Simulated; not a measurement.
Records of electronic-structure calculations.

Simulated STM of V(110)-(rectangular two-atom cell)-In, longbridge site. The cell holds 9 atoms: 8 V and 1 In. Its edges and angles: a = 4.271 Å, b = 3.020 Å, c = 26.008 Å, α = 90.0°, β = 90.0°, γ = 90.0°. Vacuum lies along c. The calculation used plane-wave DFT, PBE, built-in PAW; Tersoff-Hamann images (and 1 further level or step), with cutoff 420 eV, 14×20×1 k-mesh, Fermi-Dirac occupations, smearing width 0.05 eV, surface V(110)-(rectangular two-atom cell)-In, longbridge site, biases (-0.3, -1, -2, 0.3, 1, 2) V, heights (3, 4.5) Å in one of its runs. The work function is 4.47 eV. The filled states, sample bias -0.3 V, setpoint the mean density at 3 Å are corrugation 0.49 Å, highest over In and the filled states, sample bias -0.3 V, setpoint the mean density at 4.5 Å are corrugation 0.19 Å, highest over In. The filled states, sample bias -1 V, setpoint the mean density at 3 Å are corrugation 0.59 Å, highest over In. The filled states, sample bias -1 V, setpoint the mean density at 4.5 Å are corrugation 0.23 Å, highest over In. The filled states, sample bias -2 V, setpoint the mean density at 3 Å are corrugation 0.57 Å, highest over In, the filled states, sample bias -2 V, setpoint the mean density at 4.5 Å are corrugation 0.23 Å, highest over In and the empty states, sample bias +0.3 V, setpoint the mean density at 3 Å are corrugation 0.65 Å, highest over In. The empty states, sample bias +0.3 V, setpoint the mean density at 4.5 Å are corrugation 0.28 Å, highest over In and the empty states, sample bias +1 V, setpoint the mean density at 3 Å are corrugation 0.62 Å, highest over In. The empty states, sample bias +1 V, setpoint the mean density at 4.5 Å are corrugation 0.25 Å, highest over In, the empty states, sample bias +2 V, setpoint the mean density at 3 Å are corrugation 0.67 Å, highest over In and the empty states, sample bias +2 V, setpoint the mean density at 4.5 Å are corrugation 0.26 Å, highest over In. It took 4 runs, 19 min in all on 2 threads of Arm Neoverse N1, shared host (the runs of this entry). The bright spots lie over In in the filled states and over In in the empty states, with corrugations from 0.19 to 0.67 Å. Between 3 and 5 Å the density falls as exp(−2κz) with κ from 1.04 to 1.16 Å⁻¹, so the current drops by a factor of 8.1 to 10 per ångström. This run has no spin polarisation, although V can carry a moment. The program's warnings: xc potential rough in thin density. The in-plane cell was held at the value typed in, not relaxed. The main runs have no spin polarisation; a magnetic state could lie lower and would change these results. Spin-orbit coupling is left out, which matters for the bands of elements this heavy.

[Hosts, paths, dates, database ids (printed as entryN), source tags and the programs' standing remarks are cut or masked in the printed files.]
